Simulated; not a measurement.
# Generalised stacking fault on (111) (glide set) of a GaP-AlP solid solution (72 atoms) in motion

Aim: follow generalised stacking fault on (111) (glide set) of a GaP-AlP solid solution (72 atoms) for a short time with forces from DFT, then look at structure and electrons in the last frame.

Program: an electronic-structure code. Level of theory: Kohn-Sham DFT, PBE, PAW (set soft_2), plane waves. Results are calculated unless marked as measured.

## (1) The starting structure

The cell holds 72 atoms: 18 Al, 36 P and 18 Ga. Cell: a = 6.683 Å, b = 11.576 Å, c = 19.233 Å, α = 90.0°, β = 83.3°, γ = 90.0°. It derives from GaP and AlP. Zinc-blende GaP lattice (a = 5.4569 Å, the value set for the mixture), cell with z along [111], 1 x 3 x 2 periods; the third cell vector is tilted by 0.333 of 1/2[11-2] and lengthened by 0.2 Å, so the cell holds one fault (glide set); displaced by a Gaussian of 0.01 Å; 18 of 36 Ga sites given to Al at random (lattice constant by Vegard's rule between GaP and AlP).

Limits known from the start: The host structure and its lattice constant were typed by rule, without a check against the phase diagram.

## (2) Dynamics at 600 K

A Langevin thermostat couples each atom to a heat bath, at the price of damped dynamics. The time step is 2.0 fs.

Contents of input.yaml:

```yaml
crystal:
  lattice:
    - [6.68331, 0.0, 0.0]
    - [0.0, 11.57583, 0.0]
    - [2.22775, 0.0, 19.10326]
  atoms:
    - { symbol: Al, position: [0.49317, 0.16469, 0.0197] }
    - { symbol: P, position: [0.45532, 0.16679, 0.14378] }
    - { symbol: Ga, position: [0.77007, 0.16707, 0.18567] }
    - { symbol: P, position: [0.73287, 0.16841, 0.30947] }
    - { symbol: Ga, position: [0.99423, 0.00086, 0.0202] }
    - { symbol: P, position: [0.94768, 0.99994, 0.14529] }
    - { symbol: Al, position: [0.27244, 0.00026, 0.18533] }
    - { symbol: P, position: [0.22949, 0.99992, 0.30897] }
    - { symbol: Ga, position: [0.54811, 0.00057, 0.35109] }
    - { symbol: P, position: [0.50834, 0.99819, 0.47508] }
    - { symbol: Al, position: [0.49252, 0.50025, 0.01993] }
    - { symbol: P, position: [0.45179, 0.50019, 0.14412] }
    - { symbol: Ga, position: [0.76968, 0.49929, 0.18554] }
    - { symbol: P, position: [0.73057, 0.49907, 0.30821] }
    - { symbol: Al, position: [0.99428, 0.33292, 0.0212] }
    - { symbol: P, position: [0.95057, 0.3325, 0.14419] }
    - { symbol: Ga, position: [0.27123, 0.33346, 0.18511] }
    - { symbol: P, position: [0.23075, 0.33304, 0.30974] }
    - { symbol: Al, position: [0.54985, 0.33354, 0.34983] }
    - { symbol: P, position: [0.51169, 0.33383, 0.47335] }
    - { symbol: Ga, position: [0.05087, 0.16518, 0.34972] }
    - { symbol: P, position: [0.00898, 0.16589, 0.47316] }
    - { symbol: Ga, position: [0.32604, 0.16698, 0.51505] }
    - { symbol: P, position: [0.28601, 0.16713, 0.63881] }
    - { symbol: Al, position: [0.60833, 0.16577, 0.67972] }
    - { symbol: P, position: [0.56343, 0.16812, 0.80432] }
    - { symbol: Ga, position: [0.82819, 0.99898, 0.51551] }
    - { symbol: P, position: [0.7859, 0.00038, 0.63795] }
    - { symbol: Al, position: [0.1071, 0.99979, 0.68001] }
    - { symbol: P, position: [0.06554, 0.99964, 0.80309] }
    - { symbol: Ga, position: [0.38611, 0.00029, 0.84556] }
    - { symbol: P, position: [0.34412, 0.99913, 0.9693] }
    - { symbol: Ga, position: [0.4929, 0.83227, 0.02075] }
    - { symbol: P, position: [0.45171, 0.83227, 0.14452] }
    - { symbol: Al, position: [0.77272, 0.834, 0.18553] }
    - { symbol: P, position: [0.72936, 0.83366, 0.3098] }
    - { symbol: Ga, position: [0.99302, 0.66708, 0.0211] }
    - { symbol: P, position: [0.95231, 0.66769, 0.14438] }
    - { symbol: Al, position: [0.26913, 0.66656, 0.18487] }
    - { symbol: P, position: [0.23103, 0.66552, 0.30996] }
    - { symbol: Al, position: [0.55401, 0.66677, 0.35088] }
    - { symbol: P, position: [0.50892, 0.66695, 0.47434] }
    - { symbol: Ga, position: [0.05175, 0.4993, 0.34953] }
    - { symbol: P, position: [0.00871, 0.49988, 0.47545] }
    - { symbol: Al, position: [0.32687, 0.49997, 0.51595] }
    - { symbol: P, position: [0.28697, 0.50024, 0.63909] }
    - { symbol: Al, position: [0.60592, 0.49908, 0.68094] }
    - { symbol: P, position: [0.56451, 0.50033, 0.80384] }
    - { symbol: Al, position: [0.82826, 0.33394, 0.51502] }
    - { symbol: P, position: [0.78763, 0.3328, 0.63998] }
    - { symbol: Al, position: [0.10708, 0.33503, 0.67968] }
    - { symbol: P, position: [0.06645, 0.33295, 0.80581] }
    - { symbol: Ga, position: [0.3838, 0.3315, 0.84581] }
    - { symbol: P, position: [0.34671, 0.33201, 0.96894] }
    - { symbol: Al, position: [0.8834, 0.16751, 0.84539] }
    - { symbol: P, position: [0.84301, 0.16751, 0.96848] }
    - { symbol: Al, position: [0.0467, 0.83139, 0.35079] }
    - { symbol: P, position: [0.00847, 0.83433, 0.47359] }
    - { symbol: Al, position: [0.326, 0.83207, 0.51549] }
    - { symbol: P, position: [0.28532, 0.83381, 0.63928] }
    - { symbol: Ga, position: [0.60452, 0.83262, 0.68084] }
    - { symbol: P, position: [0.56341, 0.83534, 0.80375] }
    - { symbol: Ga, position: [0.8253, 0.66741, 0.51579] }
    - { symbol: P, position: [0.78775, 0.66631, 0.6391] }
    - { symbol: Ga, position: [0.10857, 0.66597, 0.67865] }
    - { symbol: P, position: [0.06341, 0.66618, 0.8038] }
    - { symbol: Ga, position: [0.38578, 0.66634, 0.84504] }
    - { symbol: P, position: [0.34476, 0.66693, 0.96825] }
    - { symbol: Ga, position: [0.88598, 0.50025, 0.84606] }
    - { symbol: P, position: [0.84223, 0.49922, 0.97104] }
    - { symbol: Al, position: [0.88812, 0.83486, 0.84413] }
    - { symbol: P, position: [0.84311, 0.83301, 0.96964] }
kpoints:
  mp_grid: { grid: [1, 1, 1] }
hamiltonian:
  xc: pbe
scf:
  occupations: { method: fermi_dirac, width: 0.025 }
output:
  forces: true
md:
  timestep: 2.0
  n_steps: 95
  ensemble: nvt_langevin
  temperature: 600
  initial_velocities: maxwell_boltzmann
  seed: 2906
```

Command:

```
$ dft run input.yaml --threads 8 --pin off --max-ram 15872MiB --backend cpu --events-out ev --progress --plain --runs-dir out
```

Numbers of over 12 decimals in the logs are rounded to 6 here.

The log of the run:

```text
Warning: md: disabling space-group detection — thermal motion breaks the input geometry's symmetry, so no spatial operation reduces the k-mesh or symmetrises the density; time reversal is kept, so that k and −k are solved as one point where they differ and the mesh holds both, and exact exchange and, on two spinor components, a DFT+U term hold to it where the run has them: [...]
Engine: dft, aarch64-unknown-linux-gnu
Pseudopotentials: kind: paw
Pseudopotential: Al, paw, valence charge 3, recommended cutoff 420 eV (normal), Al.paw
Pseudopotential: P, paw, valence charge 5, recommended cutoff 420 eV (normal), P.paw
Pseudopotential: Ga, paw, valence charge 13, recommended cutoff 420 eV (normal), Ga.paw
Functional definition: PBE
  parameter kappa = 0.804
  parameter beta = 0.066725
  exchange = pbe_x(kappa = kappa, mu = beta*pi^2/3)
  correlation = pbe_c(beta = beta)
Crystal: 72 atoms, lattice volume = 1477.921 Å³
Basis set: ecut = 420 eV, 28905 PW (Γ), exchange–correlation on 90×160×270 points (8 copies of the dense FFT grid, shifted against one another)
Bands: 306, of which v1, the nominal top of the filled ones, is band 234 counted from 1 (233 counted from 0)
Symmetry: 1 space group operations
k-points: 1
Non-local potential: Al, projectors of the file, l = 0: 2, l = 1: 2, l = 2: 1
Non-local potential: P, projectors of the file, l = 0: 2, l = 1: 2, l = 2: 2
Non-local potential: Ga, projectors of the file, l = 0: 2, l = 1: 2, l = 2: 3, l = 3: 1
PAW form: soft (Blöchl's): semilocal exchange-correlation on the pseudo side does not see the compensation charge
PAW one-centre angular grid: Al, 110 points (default); XC on 64 Gauss nodes
PAW one-centre angular grid: P, 110 points (default); XC on 64 Gauss nodes
PAW one-centre angular grid: Ga, 590 points (default); XC on 64 Gauss nodes
Initial density: superposition of atomic densities (neutral atoms: chi_scale 0, normalization atom), corrected by the library's trained network
Initial wavefunctions: pseudopotential atomic-orbital guess
Functional: x = pbe(κ = 0.804, μ = 0.219515), c = pbe(β = 0.066725)
SCF iter   1: F=—  HF=-105008.614846 eV  |F-HF|=—  |Δ(HF+E_count)|=         —  Δρ=2.45e-3  dr2=1.53e-1  ethr=1.77e-3  ⟨swp⟩=8.0  Hψ=1420  notcnv=0  defer=20
preconditioner: auto → Resta (q_TF=auto, 2.252 Å⁻¹)  ε∞=3.9  [insulator: Δε(μ)=1.478 eV  Ē_g=12.209 eV  σ=0.025 eV  W_gap=1.00  n_scr=292 (ndim 8)  ℏωp=20.9 eV  f_vac=0.001  D(μ)=0.00/eV (n_scr^D=0)  ε∞_Penn≈3.9]
SCF iter   2: F=—  HF=-105008.552859 eV  |F-HF|=—  |Δ(HF+E_count)|=   6.20e-2  Δρ=1.36e-3  dr2=3.83e-2  ethr=3.28e-5  ⟨swp⟩=2.0  Hψ=591  notcnv=0  defer=67
SCF iter   3: F=—  HF=-105008.553099 eV  |F-HF|=—  |Δ(HF+E_count)|=   2.39e-4  Δρ=6.28e-4  dr2=8.88e-3  ethr=8.19e-6  ⟨swp⟩=2.0  Hψ=478  notcnv=0  defer=67
SCF iter   4: F=—  HF=-105008.550783 eV  |F-HF|=—  |Δ(HF+E_count)|=   2.32e-3  Δρ=1.76e-4  dr2=6.18e-4  ethr=1.90e-6  ⟨swp⟩=2.0  Hψ=473  notcnv=0  defer=67
SCF iter   5: F=—  HF=-105008.551114 eV  |F-HF|=—  |Δ(HF+E_count)|=   3.31e-4  Δρ=6.93e-5  dr2=7.58e-5  ethr=1.32e-7  ⟨swp⟩=2.0  Hψ=473  notcnv=0  defer=67
SCF iter   6: F=—  HF=-105008.550918 eV  |F-HF|=—  |Δ(HF+E_count)|=   1.96e-4  Δρ=1.88e-5  dr2=5.91e-6  ethr=1.62e-8  ⟨swp⟩=2.0  Hψ=467  notcnv=0  defer=67
SCF iter   7: F=—  HF=-105008.551185 eV  |F-HF|=—  |Δ(HF+E_count)|=   2.67e-4  Δρ=8.68e-6  dr2=1.14e-6  ethr=1.26e-9  ⟨swp⟩=2.0  Hψ=540  notcnv=0  defer=67
SCF iter   8: F=—  HF=-105008.551185 eV  |F-HF|=—  |Δ(HF+E_count)|=   7.33e-8  Δρ=2.92e-6  dr2=1.42e-7  ethr=2.44e-10  ⟨swp⟩=2.0  Hψ=473  notcnv=0  defer=67
SCF iter   9: F=-105008.551185 eV  HF=-105008.551185 eV  |F-HF|=7.95e-9  |Δ(HF+E_count)|=   5.01e-8  Δρ=8.97e-7  dr2=2.13e-8  ethr=1.54e-11  ⟨swp⟩=4.0  Hψ=1005  notcnv=0
SCF 1 converged in 9 iterations: F = -105008.551185 eV  dr2 = 2.13e-8
  greatest PAW one-centre occupation: 0.995 electrons in one spin orbital (limit 2), on the Ga atom at site 4 (counted from 0), in its partial waves of l = 2
md step     0: t =     0.00 fs  T =   591.7 K  F+E_penalty+E_count = -105008.55118523 eV  E_kin = 5.506476 eV  (9 SCF iters)
[... from here on, the SCF cycles and remarks between the steps are left out ...]
md step     1: t =     2.00 fs  T =   580.4 K  F+E_penalty+E_count = -105008.46022098 eV  E_kin = 5.401417 eV  (8 SCF iters)
md step     2: t =     4.00 fs  T =   561.2 K  F+E_penalty+E_count = -105008.27906366 eV  E_kin = 5.223216 eV  (8 SCF iters)
md step     3: t =     6.00 fs  T =   522.8 K  F+E_penalty+E_count = -105008.02048918 eV  E_kin = 4.865141 eV  (8 SCF iters)
md step     4: t =     8.00 fs  T =   498.0 K  F+E_penalty+E_count = -105007.70028100 eV  E_kin = 4.634684 eV  (8 SCF iters)
md step     5: t =    10.00 fs  T =   463.7 K  F+E_penalty+E_count = -105007.33862483 eV  E_kin = 4.315102 eV  (6 SCF iters)
md step     6: t =    12.00 fs  T =   428.6 K  F+E_penalty+E_count = -105006.94684957 eV  E_kin = 3.988755 eV  (6 SCF iters)
md step     7: t =    14.00 fs  T =   393.9 K  F+E_penalty+E_count = -105006.55298595 eV  E_kin = 3.666111 eV  (5 SCF iters)
md step     8: t =    16.00 fs  T =   339.6 K  F+E_penalty+E_count = -105006.18889658 eV  E_kin = 3.160664 eV  (5 SCF iters)
md step     9: t =    18.00 fs  T =   282.5 K  F+E_penalty+E_count = -105005.86823591 eV  E_kin = 2.628920 eV  (6 SCF iters)
md step    10: t =    20.00 fs  T =   287.5 K  F+E_penalty+E_count = -105005.60405244 eV  E_kin = 2.675695 eV  (7 SCF iters)
md step    11: t =    22.00 fs  T =   270.2 K  F+E_penalty+E_count = -105005.41995975 eV  E_kin = 2.514622 eV  (6 SCF iters)
md step    12: t =    24.00 fs  T =   268.7 K  F+E_penalty+E_count = -105005.30649471 eV  E_kin = 2.500301 eV  (6 SCF iters)
md step    13: t =    26.00 fs  T =   261.2 K  F+E_penalty+E_count = -105005.23725738 eV  E_kin = 2.430537 eV  (5 SCF iters)
md step    14: t =    28.00 fs  T =   280.4 K  F+E_penalty+E_count = -105005.25763362 eV  E_kin = 2.609603 eV  (6 SCF iters)
md step    15: t =    30.00 fs  T =   285.0 K  F+E_penalty+E_count = -105005.37201210 eV  E_kin = 2.652291 eV  (5 SCF iters)
md step    16: t =    32.00 fs  T =   335.7 K  F+E_penalty+E_count = -105005.53342061 eV  E_kin = 3.124456 eV  (6 SCF iters)
md step    17: t =    34.00 fs  T =   377.1 K  F+E_penalty+E_count = -105005.71659246 eV  E_kin = 3.509598 eV  (6 SCF iters)
md step    18: t =    36.00 fs  T =   392.7 K  F+E_penalty+E_count = -105005.90088058 eV  E_kin = 3.655142 eV  (6 SCF iters)
md step    19: t =    38.00 fs  T =   437.2 K  F+E_penalty+E_count = -105006.07803477 eV  E_kin = 4.069173 eV  (6 SCF iters)
md step    20: t =    40.00 fs  T =   449.8 K  F+E_penalty+E_count = -105006.23871416 eV  E_kin = 4.186613 eV  (8 SCF iters)
md step    21: t =    42.00 fs  T =   466.7 K  F+E_penalty+E_count = -105006.36140614 eV  E_kin = 4.343811 eV  (6 SCF iters)
md step    22: t =    44.00 fs  T =   480.9 K  F+E_penalty+E_count = -105006.42193952 eV  E_kin = 4.475298 eV  (6 SCF iters)
md step    23: t =    46.00 fs  T =   472.7 K  F+E_penalty+E_count = -105006.41575370 eV  E_kin = 4.399276 eV  (6 SCF iters)
[...]
md step    88: t =   176.00 fs  T =   498.8 K  F+E_penalty+E_count = -105003.80270174 eV  E_kin = 4.642417 eV  (6 SCF iters)
md step    89: t =   178.00 fs  T =   500.9 K  F+E_penalty+E_count = -105003.88053076 eV  E_kin = 4.661727 eV  (5 SCF iters)
md step    90: t =   180.00 fs  T =   510.7 K  F+E_penalty+E_count = -105003.97481954 eV  E_kin = 4.752898 eV  (7 SCF iters)
md step    91: t =   182.00 fs  T =   492.0 K  F+E_penalty+E_count = -105004.07574200 eV  E_kin = 4.579067 eV  (6 SCF iters)
md step    92: t =   184.00 fs  T =   504.3 K  F+E_penalty+E_count = -105004.19190880 eV  E_kin = 4.693395 eV  (6 SCF iters)
md step    93: t =   186.00 fs  T =   533.6 K  F+E_penalty+E_count = -105004.31359316 eV  E_kin = 4.966273 eV  (5 SCF iters)
md step    94: t =   188.00 fs  T =   499.9 K  F+E_penalty+E_count = -105004.44474231 eV  E_kin = 4.652685 eV  (5 SCF iters)
md step    95: t =   190.00 fs  T =   518.7 K  F+E_penalty+E_count = -105004.58103507 eV  E_kin = 4.827086 eV  (7 SCF iters)
SCF converged after 7 iterations
Free energy (F): -105004.581035 eV
Harris-Foulkes:  -105004.581035 eV  (|F-HF|=8.34e-9)
Internal energy: -105004.581035 eV  (E = F + TS)
E sigma→0 (E₀):  -105004.581035 eV
Fermi energy:    6.843947 eV
--- Per-component energies (eV) ---
  E_band       = -1165.435461
  E_kinetic    = 5036.837472
  E_local      = -48029.000165  (includes V_loc(G=0)·N_el)
  E_nonlocal   = 9067.152778
  E_hartree    = 22138.484153
  E_xc         = -4174.145524
  E_vxc        = -3753.533905  (∫ρ·V_xc dr)
  E_paw        = -64724.971385  (= ΣΔE_a)
  E_vpaw       = -7763.858469  (= ΣTr[D̂ρ^β])
  E_aug_tail   = -0.001984  (compensation charges beyond the density's cutoff)
  E_ewald      = -24318.936381
  E_smearing   = -0.000000  (= −TS)
  E_closure    = -0.000000  (closes the sum)
  Σ components = -105004.581035   (vs F -105004.581035, Δ=0.00e0)
--- Forces (eV/Å), atoms counted from 1 ---
  atom   1  Al    -0.32838616     0.65031421     0.65986340
  atom   2  P      0.24359707     0.39714834    -0.38861470
  atom   3  Ga     1.00229476    -0.42264452    -0.43150717
  atom   4  P      0.25811657    -0.55109239    -0.42597251
  atom   5  Ga     0.22354843    -0.56009057     0.89942702
  atom   6  P     -0.46331033    -0.32436502    -0.39005755
  atom   7  Al    -0.46497646     0.28122336    -0.75090028
  atom   8  P      0.86207332    -0.22213374     0.56374874
  atom   9  Ga    -0.33661538    -0.37842959    -0.20464375
  atom  10  P     -1.42580683     0.97026934    -0.97015148
  atom  11  Al     0.89191884    -0.08408094     0.33079181
  atom  12  P     -1.28588438    -0.90130186    -0.88782149
  atom  13  Ga     1.96829839     0.38369400     0.41817167
  atom  14  P     -0.55751166     0.16521855    -1.14558363
[...]
atom  71  Al    -1.12617741    -0.43216694    -0.20543071
  atom  72  P      0.43388012    -0.07783277    -0.15558489
  max |Σ_I F_I| component: 1.85e-5 eV/Å
--- MD trajectory: 95 steps, t = 0.0 → 190.0 fs ---
  final state: T = 518.7 K   F+E_penalty+E_count = -105004.58103507 eV   E_kin = 4.827086 eV
```

Run time: 6.4 min. Hardware: 8 threads of Arm Neoverse V2, shared host; peak memory 1.7 GiB; 48 min of CPU time.

In the SCF lines HF is the Harris–Foulkes energy and dr2 the Hartree energy of the density residual, in eV; the loop may stop once dr2 is under the threshold and the program's other checks hold. Hψ counts applications of the Hamiltonian.

The program notes that it switched symmetry off.

The trajectory, sampled:

| time (fs) | T (K) | potential (meV/atom) |
| --- | --- | --- |
| 0.0 | 592 | 0.0 |
| 12.0 | 429 | 22.3 |
| 26.0 | 261 | 46.0 |
| 38.0 | 437 | 34.3 |
| 50.0 | 463 | 32.1 |
| 64.0 | 424 | 43.4 |
| 76.0 | 407 | 56.4 |
| 88.0 | 452 | 62.1 |
| 102.0 | 511 | 55.9 |
| 114.0 | 577 | 50.9 |
| 126.0 | 538 | 55.6 |
| 140.0 | 488 | 58.8 |
| 152.0 | 542 | 58.7 |
| 164.0 | 537 | 63.2 |
| 178.0 | 501 | 64.9 |
| 190.0 | 519 | 55.1 |

Mean square displacement from the first frame to the last: Al 0.041 Å², P 0.032 Å², Ga 0.042 Å².

The mean square displacement by time lag:

| time lag (fs) | Al (Å²) | Ga (Å²) | P (Å²) |
| --- | --- | --- | --- |
| 2.0 | 1.8e-4 | 6.4e-5 | 1.5e-4 |
| 4.0 | 7.0e-4 | 2.5e-4 | 5.8e-4 |
| 8.0 | 0.00270 | 9.9e-4 | 0.00223 |
| 12.0 | 0.00579 | 0.00217 | 0.00481 |
| 16.0 | 0.00975 | 0.00372 | 0.00812 |
| 20.0 | 0.0143 | 0.00558 | 0.0120 |
| 24.0 | 0.0193 | 0.00768 | 0.0161 |
| 28.0 | 0.0245 | 0.00996 | 0.0204 |
| 32.0 | 0.0297 | 0.0124 | 0.0246 |
| 36.0 | 0.0346 | 0.0148 | 0.0285 |
| 40.0 | 0.0393 | 0.0173 | 0.0321 |
| 44.0 | 0.0436 | 0.0197 | 0.0352 |
| 48.0 | 0.0474 | 0.0220 | 0.0377 |
| 52.0 | 0.0507 | 0.0242 | 0.0396 |
| 56.0 | 0.0535 | 0.0262 | 0.0409 |
| 60.0 | 0.0558 | 0.0281 | 0.0418 |
| 64.0 | 0.0577 | 0.0298 | 0.0423 |
| 68.0 | 0.0592 | 0.0314 | 0.0425 |
| 72.0 | 0.0604 | 0.0327 | 0.0424 |
| 76.0 | 0.0614 | 0.0340 | 0.0423 |
| 80.0 | 0.0623 | 0.0351 | 0.0421 |
| 84.0 | 0.0630 | 0.0361 | 0.0419 |
| 88.0 | 0.0637 | 0.0370 | 0.0417 |
| 92.0 | 0.0643 | 0.0379 | 0.0416 |
| 96.0 | 0.0648 | 0.0387 | 0.0416 |

Over the second half of 190 fs the temperature averages 525 K with swings of 28 K r.m.s. From first frame to last Ga has the largest mean square displacement, 0.042 Å² at the end; the farthest move is 0.37 Å. The run spans 0.19 ps, too short for its means to be equilibrium values.

## (3) Local order late in the run

The g(r) is a mean over the second half; what follows it is taken at the last frame.

Density 3.21 g/cm³, 20.53 Å³ an atom.

Mean of 13 frames. Pair distribution functions g(r), in bins of 0.2 Å:

| r (Å) | total | P-P | P-Al | P-Ga | Al-Al | Al-Ga | Ga-Ga |
| --- | --- | --- | --- | --- | --- | --- | --- |
| 2.10 | 0.04 | 0.00 | 0.00 | 0.16 | 0.00 | 0.00 | 0.00 |
| 2.30 | 3.77 | 0.00 | 8.06 | 6.99 | 0.00 | 0.00 | 0.00 |
| 2.50 | 1.92 | 0.00 | 3.51 | 4.18 | 0.00 | 0.00 | 0.00 |
| 2.70 | 0.05 | 0.00 | 0.05 | 0.17 | 0.00 | 0.00 | 0.00 |
| 2.90 | 0.00 | 0.00 | 0.00 | 0.00 | 0.00 | 0.00 | 0.00 |
| 3.10 | 0.00 | 0.00 | 0.00 | 0.00 | 0.00 | 0.00 | 0.00 |
| 3.30 | 0.00 | 0.00 | 0.00 | 0.00 | 0.00 | 0.00 | 0.00 |
| 3.50 | 0.13 | 0.20 | 0.01 | 0.00 | 0.28 | 0.34 | 0.24 |
| 3.70 | 1.92 | 3.72 | 0.06 | 0.00 | 3.78 | 4.09 | 3.64 |
| 3.90 | 3.51 | 7.18 | 0.13 | 0.15 | 5.46 | 7.47 | 5.88 |
| 4.10 | 1.18 | 1.90 | 0.27 | 0.34 | 2.25 | 2.24 | 2.06 |
| 4.30 | 0.80 | 0.07 | 1.48 | 1.53 | 0.09 | 0.15 | 0.05 |
| 4.50 | 2.07 | 0.00 | 4.07 | 4.21 | 0.00 | 0.00 | 0.00 |
| 4.70 | 1.33 | 0.00 | 2.67 | 2.63 | 0.00 | 0.00 | 0.00 |
| 4.90 | 0.15 | 0.00 | 0.38 | 0.23 | 0.00 | 0.02 | 0.00 |
| 5.10 | 0.10 | 0.18 | 0.01 | 0.00 | 0.21 | 0.26 | 0.12 |
| 5.30 | 0.52 | 0.93 | 0.18 | 0.12 | 0.78 | 0.83 | 1.01 |
| 5.50 | 1.00 | 1.45 | 0.58 | 0.56 | 1.56 | 1.23 | 1.62 |
| 5.70 | 0.81 | 0.67 | 0.95 | 0.92 | 0.68 | 0.80 | 0.52 |
| 5.90 | 1.26 | 0.04 | 2.38 | 2.54 | 0.03 | 0.12 | 0.02 |
| 6.10 | 0.89 | 0.03 | 1.74 | 1.74 | 0.07 | 0.03 | 0.00 |
| 6.30 | 0.28 | 0.28 | 0.28 | 0.22 | 0.36 | 0.34 | 0.38 |
| 6.50 | 0.85 | 1.65 | 0.01 | 0.00 | 1.62 | 1.93 | 1.44 |
| 6.70 | 2.23 | 4.50 | 0.11 | 0.13 | 4.30 | 3.72 | 4.85 |
| 6.90 | 1.35 | 1.63 | 1.00 | 0.98 | 1.71 | 1.93 | 1.58 |
| 7.10 | 1.10 | 0.23 | 1.94 | 1.94 | 0.54 | 0.23 | 0.22 |
| 7.30 | 0.85 | 0.41 | 1.30 | 1.25 | 0.60 | 0.36 | 0.40 |
| 7.50 | 0.72 | 1.03 | 0.44 | 0.39 | 0.89 | 0.96 | 1.25 |

Bonds by pair of elements; cutoffs follow the first minimum of g(r), held within bounds set by covalent radii, and pairs that aren't listed don't count as bonded:

| pair A-B | cutoff (Å) | bonds | mean length (Å) | spread (Å) | shortest (Å) | B about A | A about B |
| --- | --- | --- | --- | --- | --- | --- | --- |
| P-Al | 2.93 | 72 | 2.36 | 0.071 | 2.23 | 2 | 4 |
| P-Ga | 3.02 | 72 | 2.40 | 0.083 | 2.19 | 2 | 4 |

How many atoms have how many bonded neighbours:

| element | mean | 4 |
| --- | --- | --- |
| Al | 4 | 18 |
| Ga | 4 | 18 |
| P | 4 | 36 |

Bond angles (no mean is given where the spread exceeds 20°):

| angle | count | mean (°) | spread (°) |
| --- | --- | --- | --- |
| Al-P-Ga | 118 | 109 | 4.7 |
| P-Al-P | 108 | 109 | 5.1 |
| P-Ga-P | 108 | 109 | 4.6 |
| Al-P-Al | 49 | 110 | 5.3 |
| Ga-P-Ga | 49 | 109 | 4.8 |

Rings of the network by King's shortest-path rule, up to 12 atoms, one path for each pair of neighbours; H, halogens, alkali and alkaline-earth atoms are left out, and the last column divides by all other atoms, bonded or not:

| ring size (atoms) | rings | per network atom |
| --- | --- | --- |
| 6 | 143 | 1.99 |

First main peaks of g(r), for some of the pairs, lie near 3.87 Å (P-P), 2.36 Å (P-Al), 2.39 Å (P-Ga), 3.83 Å (Al-Al), 3.88 Å (Al-Ga) and 3.83 Å (Ga-Ga). By these cutoffs all Al atoms have 4, all Ga atoms have 4 and all P atoms have 4 bonded neighbours. The Al-P-Ga angle averages 109° with a spread of 5°. All rings counted have 6 atoms.

[end of part 1 of 2]

[Logs are printed without paths, hosts, clocks, repeated set-up lines and the standing remarks that a program may print on its own settings, such as how far it seeks lower states.]

[Hosts, paths, dates, database ids (printed as entryN), source tags and the programs' standing remarks are cut or masked in the printed files.]
